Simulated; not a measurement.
# A bimetallic surface: Nb on Al(100), half in the top layer, both faces, part 3 of 3

How do strain and neighbours shift the levels in Nb on Al(100), half in the top layer, both faces?

DFT, r2SCAN, plane-wave PAW, default files, scalar-relativistic.

So far, work function, upper face (eV): step 2 (the clean face) 4.37; step 3 (relaxing the atoms) 4.40; step 4 (layer-resolved bands, DOS and potential) 4.36.

## Step 5: Core levels by total-energy differences

XPS shifts tell sites apart. Each chosen atom gets a core hole in a self-consistent pass of its own.

input.yaml

```yaml
crystal:
  lattice:
    - [5.713422792, 0.0, 0.0]
    - [0.0, 5.713422792, 0.0]
    - [0.0, 0.0, 22.08]
  atoms:
    - { symbol: Nb_h, position: [0.0, 0.0, 0.6664051107] }
    - { symbol: Nb_h, position: [0.5, 0.0, 0.6664051107] }
    - { symbol: Al_h, position: [0.0, 0.5, 0.6860546443] }
    - { symbol: Al_h, position: [0.5, 0.5, 0.6860546443] }
    - { symbol: Al_h, position: [0.25, 0.2620857699, 0.5880450299] }
    - { symbol: Al, position: [0.75, 0.2620857699, 0.5880450299] }
    - { symbol: Al, position: [0.25, 0.7379142301, 0.5880450299] }
    - { symbol: Al, position: [0.75, 0.7379142301, 0.5880450299] }
    - { symbol: Al_h, position: [0.0, 0.0, 0.5] }
    - { symbol: Al, position: [0.5, 0.0, 0.5] }
    - { symbol: Al, position: [0.0, 0.5, 0.5] }
    - { symbol: Al, position: [0.5, 0.5, 0.5] }
    - { symbol: Al, position: [0.25, 0.2620857699, 0.4119549701] }
    - { symbol: Al, position: [0.75, 0.2620857699, 0.4119549701] }
    - { symbol: Al, position: [0.25, 0.7379142301, 0.4119549701] }
    - { symbol: Al, position: [0.75, 0.7379142301, 0.4119549701] }
    - { symbol: Nb, position: [0.0, 0.0, 0.3335948893] }
    - { symbol: Nb, position: [0.5, 0.0, 0.3335948893] }
    - { symbol: Al, position: [0.0, 0.5, 0.3139453557] }
    - { symbol: Al, position: [0.5, 0.5, 0.3139453557] }
kpoints:
  mp_grid: { grid: [8, 8, 1] }
scf:
  occupations: { method: fermi_dirac, width: 0.05 }
  n_extra_bands: 16
hamiltonian:
  xc: r2scan
  pseudopotentials: { kind: paw }
output:
  forces: true
  write_potential: true
  volumetric_format: []
  core_levels:
    shells: { Al_h: "2p", Nb_h: "3d" }
    counted_from: fermi_level
    add_spin: false
```

On the command line:

```
> dft run input.yaml --threads 4 --pin off --max-ram 12288MiB --backend cpu --events-out ev --progress --plain --runs-dir out
```

Elapsed: 14 min, on 4 threads of Arm Neoverse V2, shared host; peak memory 3.5 GiB.

This step gave:

```yaml
symmetry_operations: 1
```

Each level is the free energy with the hole less that without it. The electron goes to the Fermi level, so the difference is a binding energy from E_F. The hole's nearest image is 5.7 Å away, and the holes carry no spin, so absolute levels are rough.

```tsv
atom	region	shell	level (eV)	shift (eV)	potential at nucleus, shift (V)	j lines (eV)	doubts
Nb1	layer 1	3d	204.27	+0.00	+0.00	205.93 / 203.17	-
Nb2	layer 1	3d	204.27	+0.00	+0.00	205.93 / 203.17	-
Al3	layer 1	2p	74.35	-0.45	-0.43	74.62 / 74.21	-
Al4	layer 1	2p	74.35	-0.45	-0.43	74.62 / 74.21	-
Al5	layer 2	2p	74.36	-0.44	-0.73	74.63 / 74.22	-
Al9	layer 3	2p	74.80	+0.00	+0.00	75.07 / 74.66	-
```

Levels of p, d and f shells are means over their two j lines, weighted by degeneracy; the splitting comes from the atom's own solve. Shifts count from the last listed atom of each element. A higher potential at the nucleus binds core electrons more tightly, so that column is a rough initial-state shift.

The Nb 3d lines of the listed atoms alone (other atoms of the cell aren't counted), as Gaussians 0.3 eV wide, no depth weighting. Intensity against Nb 3d level; read off at these points:

Nb 3d level (eV), intensity (%) and a bar:
```
   202.60          0 
   202.80          2 
   203.00         42 #############
   203.16        100 ##############################
   203.20         97 #############################
   203.40         19 ######
   203.60          0 
   203.80          0 
   204.00          0 
   204.20          0 
   204.40          0 
   204.60          0 
   204.80          0 
   205.00          0 
   205.20          0 
   205.40          0 
   205.60          2 #
   205.80         40 ############
   205.93         67 ####################
   206.00         57 #################
   206.20          7 ##
   206.40          0 
   206.60          0
```

The intensity has structure finer than the step of the table below, so its rows give means over 0.2 eV, whole bins alone (the curve runs from 72.7 to 76.6 eV). Peaks (eV: height): 74.21: 100, 74.63: 82.8.

The Al 2p lines of the listed atoms alone (other atoms of the cell aren't counted), as Gaussians 0.3 eV wide, no depth weighting. Table of intensity by Al 2p level; means over each step:

```tsv
Al 2p level (eV)	intensity (%)
73.6	0.00491
73.8	1.16
74.0	29.0
74.2	90.4
74.4	55.1
74.6	73.7
74.8	41.9
75.0	16.0
75.2	10.2
75.4	1.02
75.6	0.0116
75.8	0
```

## Step 6: A slab without images along the normal

Cutting the Coulomb interaction along the normal removes the images by another route.

input.yaml

```yaml
crystal:
  lattice:
    - [5.713422792, 0.0, 0.0]
    - [0.0, 5.713422792, 0.0]
    - [0.0, 0.0, 22.08]
  atoms:
    - { symbol: Nb, position: [0.0, 0.0, 0.6664051107] }
    - { symbol: Nb, position: [0.5, 0.0, 0.6664051107] }
    - { symbol: Al, position: [0.0, 0.5, 0.6860546443] }
    - { symbol: Al, position: [0.5, 0.5, 0.6860546443] }
    - { symbol: Al, position: [0.25, 0.2620857699, 0.5880450299] }
    - { symbol: Al, position: [0.75, 0.2620857699, 0.5880450299] }
    - { symbol: Al, position: [0.25, 0.7379142301, 0.5880450299] }
    - { symbol: Al, position: [0.75, 0.7379142301, 0.5880450299] }
    - { symbol: Al, position: [0.0, 0.0, 0.5] }
    - { symbol: Al, position: [0.5, 0.0, 0.5] }
    - { symbol: Al, position: [0.0, 0.5, 0.5] }
    - { symbol: Al, position: [0.5, 0.5, 0.5] }
    - { symbol: Al, position: [0.25, 0.2620857699, 0.4119549701] }
    - { symbol: Al, position: [0.75, 0.2620857699, 0.4119549701] }
    - { symbol: Al, position: [0.25, 0.7379142301, 0.4119549701] }
    - { symbol: Al, position: [0.75, 0.7379142301, 0.4119549701] }
    - { symbol: Nb, position: [0.0, 0.0, 0.3335948893] }
    - { symbol: Nb, position: [0.5, 0.0, 0.3335948893] }
    - { symbol: Al, position: [0.0, 0.5, 0.3139453557] }
    - { symbol: Al, position: [0.5, 0.5, 0.3139453557] }
  periodic: [true, true, false]
kpoints:
  mp_grid: { grid: [8, 8, 1] }
scf:
  occupations: { method: fermi_dirac, width: 0.05 }
  n_extra_bands: 20
hamiltonian:
  xc: r2scan
  pseudopotentials: { kind: paw }
output:
  forces: true
  write_potential: true
  volumetric_format: []
  dos:
    projected:
      site_lists:
        layer_1: [3, 2, 1, 0]
        layer_2: [4, 5, 6, 7]
        layer_3: [8, 9, 10, 11]
        other_layers: [12, 13, 14, 15, 16, 17, 18, 19]
    de: 0.05
    e_range: [-30, 12]
    method: { smearing: { sigma: 0.15, scheme: gaussian } }
```

The job ended after 1.7 min (4 threads; peak memory 6.3 GiB; 6.7 min of CPU time).

Numbers from this step:

```
Fermi energy        : -4.364 eV
symmetry operations : 16
```

Maxima picked by a test of local sharpness, so broad peaks and shoulders can be missing; peaks within 0.45 eV of a curve's cut are left out. Valence peaks, by row:

```tsv
photon energy (eV)	binding energy (eV)	height (% of the maximum within 13 eV)	main shell	its share (%)
21.2	1.75	100	Nb 4d	98.33
21.2	0.2	86.7	Nb 4d	98.29
100	5.45	59	Al 3s	49.9
100	3.5	83.09	Al 3p	54.12
100	1.4	100	Al 3p	67.71
150	1.4	100	Nb 4d	59.31
150	0.25	79.43	Nb 4d	65.15
1487	1.7	100	Nb 4d	81.7
1487	1.35	99.99	Nb 4d	80.42
1487	0.2	88.11	Nb 4d	80.41
8048	5.45	69.6	Al 3s	72.74
8048	1.2	100	Al 3s	42.6
8048	0.25	95.72	Al 3s	39.8
```

The planar mean, electrostatic potential oscillates, so the rows of the table below give means over windows of 1.88 Å about each position, cut where the curve ends. Its maxima inside the range that stand out by 2 % of the span (Å: eV): 8.2: -4.34, 10.1: -3.00, 12.1: -3.08, 13.8: -4.29. Its minima: 7.4: -13.1, 9.1: -6.09, 11.0: -6.29, 12.9: -6.10, 14.8: -13.1.

From the Fermi level. The planar mean, electrostatic potential by z; means over each step:

```tsv
z (Å)	planar mean, electrostatic potential (eV)
0.94	4.36
2.82	4.36
4.70	4.01
6.58	-5.59
8.46	-6.40
10.34	-5.12
12.22	-5.07
14.10	-8.05
15.98	-1.52
17.86	4.25
19.74	4.36
21.62	4.36
23.50	4.36
25.38	4.36
27.26	4.36
29.14	4.36
31.02	4.36
32.90	4.36
34.78	4.36
36.66	4.36
38.54	4.36
```

Spectra as before, but with a recipe of its own (widths, and in some runs the light), which changes peak heights and what is resolved: Gaussian 0.15 eV, Lorentzian 0.2 eV plus 0.08 times the binding energy, linear light, analyser at 0°, emission 75° from the normal, Fermi edge at 300 K; some photon energies differ too.

The two runs compared:

```tsv
quantity	this run	base run	difference
DOS at the Fermi level (states/eV/cell)	14.467	14.467	1.0e-4
```

The work function move by 0.00 eV at most against the base run, so this change doesn't matter for them.

## Step 7: Maps in the surface zone

Analysers record intensity over the zone at fixed energy, so the same weights are taken on a square grid of wave vectors.

Changes to input.yaml since step 6:

```diff
@@ -26,3 +26,2 @@
     - { symbol: Al, position: [0.5, 0.5, 0.3139453557] }
-  periodic: [true, true, false]
 kpoints:
@@ -39,11 +38,18 @@
   volumetric_format: []
-  dos:
-    projected:
-      site_lists:
-        layer_1: [3, 2, 1, 0]
-        layer_2: [4, 5, 6, 7]
-        layer_3: [8, 9, 10, 11]
-        other_layers: [12, 13, 14, 15, 16, 17, 18, 19]
-    de: 0.05
-    e_range: [-30, 12]
-    method: { smearing: { sigma: 0.15, scheme: gaussian } }
+  eigenstates:
+    kpoints:
+      - [-0.2403118, -0.2403118, 0.0]
+      - [-0.0852728, -0.2403118, 0.0]
+      - [0.0697662, -0.2403118, 0.0]
+      - [0.2248052, -0.2403118, 0.0]
+      - [0.3798442, -0.2403118, 0.0]
+      - [-0.465117, -0.2403118, 0.0]
+      # [... 73 more points ...]
+      - [-0.155039, 0.0, 0.0]
+      - [0.0, 0.0, 0.0]
+    e_range: [-3.0, 1.5]
+    unfold:
+      supercell_matrix: [[2, 0, 0], [0, 2, 0], [0, 0, 1]]
+      layers:
+        axis: 3
+        edges: [0.132786, 0.433966, 0.434066, 0.565933, 0.566033, 0.867212]
```

It took 2.8 min on 4 threads; peak memory 4.2 GiB.

Numbers from this step:

```
Fermi energy : 2.505 eV
```

A(k, E = +0.00 eV), top over kx and ky. Zero: Fermi level; centre [0, 0, 0]; axes [1, 0, 0], [0, 1, 0].

Values in eV⁻¹, 12 rows by 16 columns, each cell a mean:
```
0.73 0.99 0.89 0.78 0.97 0.92 0.32 0.23 0.23 0.32 0.92 0.97 0.78 0.89 0.99 0.73
0.26 0.60 0.51 0.35 0.76 0.79 0.49 0.42 0.42 0.49 0.79 0.76 0.35 0.51 0.60 0.26
0.86 0.76 0.76 0.93 0.96 0.90 0.35 0.27 0.27 0.35 0.90 0.96 0.93 0.76 0.76 0.86
0.90 0.58 0.62 0.86 0.72 0.89 0.73 0.60 0.60 0.73 0.89 0.72 0.86 0.62 0.58 0.90
0.54 0.59 0.55 0.60 0.93 0.75 0.43 0.30 0.30 0.43 0.75 0.93 0.60 0.55 0.59 0.54
0.33 0.47 0.44 0.48 0.90 0.66 0.28 0.27 0.27 0.28 0.66 0.90 0.48 0.44 0.47 0.33
0.33 0.47 0.44 0.48 0.90 0.66 0.28 0.27 0.27 0.28 0.66 0.90 0.48 0.44 0.47 0.33
0.54 0.59 0.55 0.60 0.93 0.75 0.43 0.30 0.30 0.43 0.75 0.93 0.60 0.55 0.59 0.54
0.90 0.58 0.62 0.86 0.72 0.89 0.73 0.60 0.60 0.73 0.89 0.72 0.86 0.62 0.58 0.90
0.86 0.76 0.76 0.93 0.96 0.90 0.35 0.27 0.27 0.35 0.90 0.96 0.93 0.76 0.76 0.86
0.26 0.60 0.51 0.35 0.76 0.79 0.49 0.42 0.42 0.49 0.79 0.76 0.35 0.51 0.60 0.26
0.73 0.99 0.89 0.78 0.97 0.92 0.32 0.23 0.23 0.32 0.92 0.97 0.78 0.89 0.99 0.73
```
Columns: kx (Å⁻¹) from -1.36 to 1.36; rows upwards: ky (Å⁻¹) from -1.36 to 1.36.

A(k, E = -0.50 eV), top over kx and ky. Zero: Fermi level; centre [0, 0, 0]; axes [1, 0, 0], [0, 1, 0].

Ten even steps from '0' (0.10 eV⁻¹) to '9' (1.29 eV⁻¹):
```
73267421012476237
31123100000132113
31133100000133113
63267431013476236
19911710001711991
01200713531700210
56472511111527465
21117210001271112
30037200000273003
21117210001271112
56472511111527465
01200713531700210
19911710001711991
63267431013476236
31133100000133113
31123100000132113
73267421012476237
```
Columns: kx (Å⁻¹) from -1.36 to 1.36; rows upwards: ky (Å⁻¹) from -1.36 to 1.36.

Levels are drawn here with a half width of 0.15 eV, so heights of A(k,E) don't compare between steps with other widths.

In the map at +0.00 eV the intensity peaks 1.46 Å⁻¹ from the map's centre (the map runs past the first zone), and 72 % of the points pass 30 % of that peak; the grid step of 0.17 Å⁻¹ is coarse against sharp contours.

## Step 8: Other settings

This step: DFT, r2SCAN, plane-wave PAW, default files, scalar-relativistic; changed: basis.ecutwfc = "200 eV".

Other settings are tried.

Changes to input.yaml since step 7:

```diff
@@ -38,18 +38,13 @@
   volumetric_format: []
-  eigenstates:
-    kpoints:
-      - [-0.2403118, -0.2403118, 0.0]
-      - [-0.0852728, -0.2403118, 0.0]
-      - [0.0697662, -0.2403118, 0.0]
-      - [0.2248052, -0.2403118, 0.0]
-      - [0.3798442, -0.2403118, 0.0]
-      - [-0.465117, -0.2403118, 0.0]
-      # [... 73 more points ...]
-      - [-0.155039, 0.0, 0.0]
-      - [0.0, 0.0, 0.0]
-    e_range: [-3.0, 1.5]
-    unfold:
-      supercell_matrix: [[2, 0, 0], [0, 2, 0], [0, 0, 1]]
-      layers:
-        axis: 3
-        edges: [0.132786, 0.433966, 0.434066, 0.565933, 0.566033, 0.867212]
+  dos:
+    projected:
+      site_lists:
+        layer_1: [3, 2, 1, 0]
+        layer_2: [4, 5, 6, 7]
+        layer_3: [8, 9, 10, 11]
+        other_layers: [12, 13, 14, 15, 16, 17, 18, 19]
+    de: 0.05
+    e_range: [-30, 12]
+    method: { smearing: { sigma: 0.15, scheme: gaussian } }
+basis:
+  ecutwfc: "200 eV"
```

Elapsed: 15 s, on 4 threads; peak memory 1.2 GiB; 57 s of CPU time.

Residual by cycle:

cycle, log10 residual and a bar from the least value:
```
        1        0.4 ##############################
        2       -0.3 ############################
        3       -2.0 ######################
        4       -3.1 ##################
        5       -3.7 ################
        6       -4.6 #############
        7       -5.8 #########
        8       -6.9 #####
        9       -8.2
```

The run finished with changed settings (basis.ecutwfc = "200 eV"); it serves as a test.

The two runs compared:

```tsv
quantity	this run	sound run	difference
free energy (eV)	-26879.80	-26894.30	14.5
energy at zero smearing (eV)	-26879.74	-26894.24	14.5
smearing term TS (eV)	0.11691	0.12092	-0.00402
Fermi energy (eV)	2.5741	2.5052	0.0689
gap by band count (eV)	-0.31221	-0.33002	0.0178
share of occupied states in no projected shell (of the occupied states in the window)	0.015	0.0145	5.0e-4
DOS at the Fermi level (states/eV/cell)	14.186	14.467	-0.280
work function, upper face (eV)	4.3558	4.3644	-0.00860
work function, lower face (eV)	4.3558	4.3644	-0.00860
```

## Step 9: Results

```yaml
work_function: 4.36 eV
change_from_the_clean_face: -0.01 eV
states_held_at_the_top: 0.58 eV at Γ (49 % on each face); -1.33 eV at Γ (47 % on each face); 1.46 eV at Γ (50 % on each face); -1.72 eV at X (47 % on each face)
nb_4d_centre_of_the_filled_part_above_minus_10_ev_from_the_plotted_curve_layer_1: -2.15 eV
al_core_shifts_among_the_listed_atoms_from_the_last_listed_one: -0.45 to +0.00 eV
```

In words: The Fermi level of Nb on Al(100), half in the top layer, both faces lies 4.36 eV below the vacuum, a change of -0.01 eV from the clean face. 7 levels of weight over 0.3 between −3.0 and 2.3 eV at the labelled points keep to the outer layers (over 36 % in the top region, under 6 % in the middle), as surface states do (in so thin a slab a quantum-well level with a node in the middle can look the same); of these the nearest to the zero is at 0.58 eV (Γ), an empty state that only inverse or two-photon photoemission would see. Core shifts: Al -0.45 to +0.00 eV. Among the sites run, the most bound Al 2p level is that of Al9 (layer 3), bonded to 12 Al; the least bound, 0.45 eV shallower, that of Al4 (layer 1), tied with Al3, bonded to 6 Al and 2 Nb. At 21.2 eV the valence spectrum has its highest listed peaks within 10.8 eV at 0.2 eV (Nb 4d) and 1.8 eV (Nb 4d). At 1486.7 eV the valence spectrum has its highest listed peaks within 13 eV at 0.2 eV (Nb 4d), 1.8 eV (Nb 4d) and 5.5 eV (mixed, Al 3s leading). The shell named is the one with most of the intensity, cross sections included, not always the one with most states there. In the main run, from 1486.7 eV towards hard X-rays the Al 3s share grows by 28 points, as its cross section falls more slowly with photon energy than those of the shells it gains on. With Coulomb interaction cut along the normal, the work function stays within 0.02 eV. The slab's own atoms span 8.2 Å, so bulk bands appear as a few quantum-well levels, and states of the two faces can mix.

[Logs are printed without paths, hosts, clocks, repeated set-up lines and the standing remarks that a program may print on its own settings, such as how far it seeks lower states.]

[Hosts, paths, dates, database ids (printed as entryN), source tags and the programs' standing remarks are cut or masked in the printed files.]

[Maps of the electrostatic potential energy from the program leave out the sawtooth potential of an applied field or a dipole correction, so their vacuum need not be flat; work functions include it.]
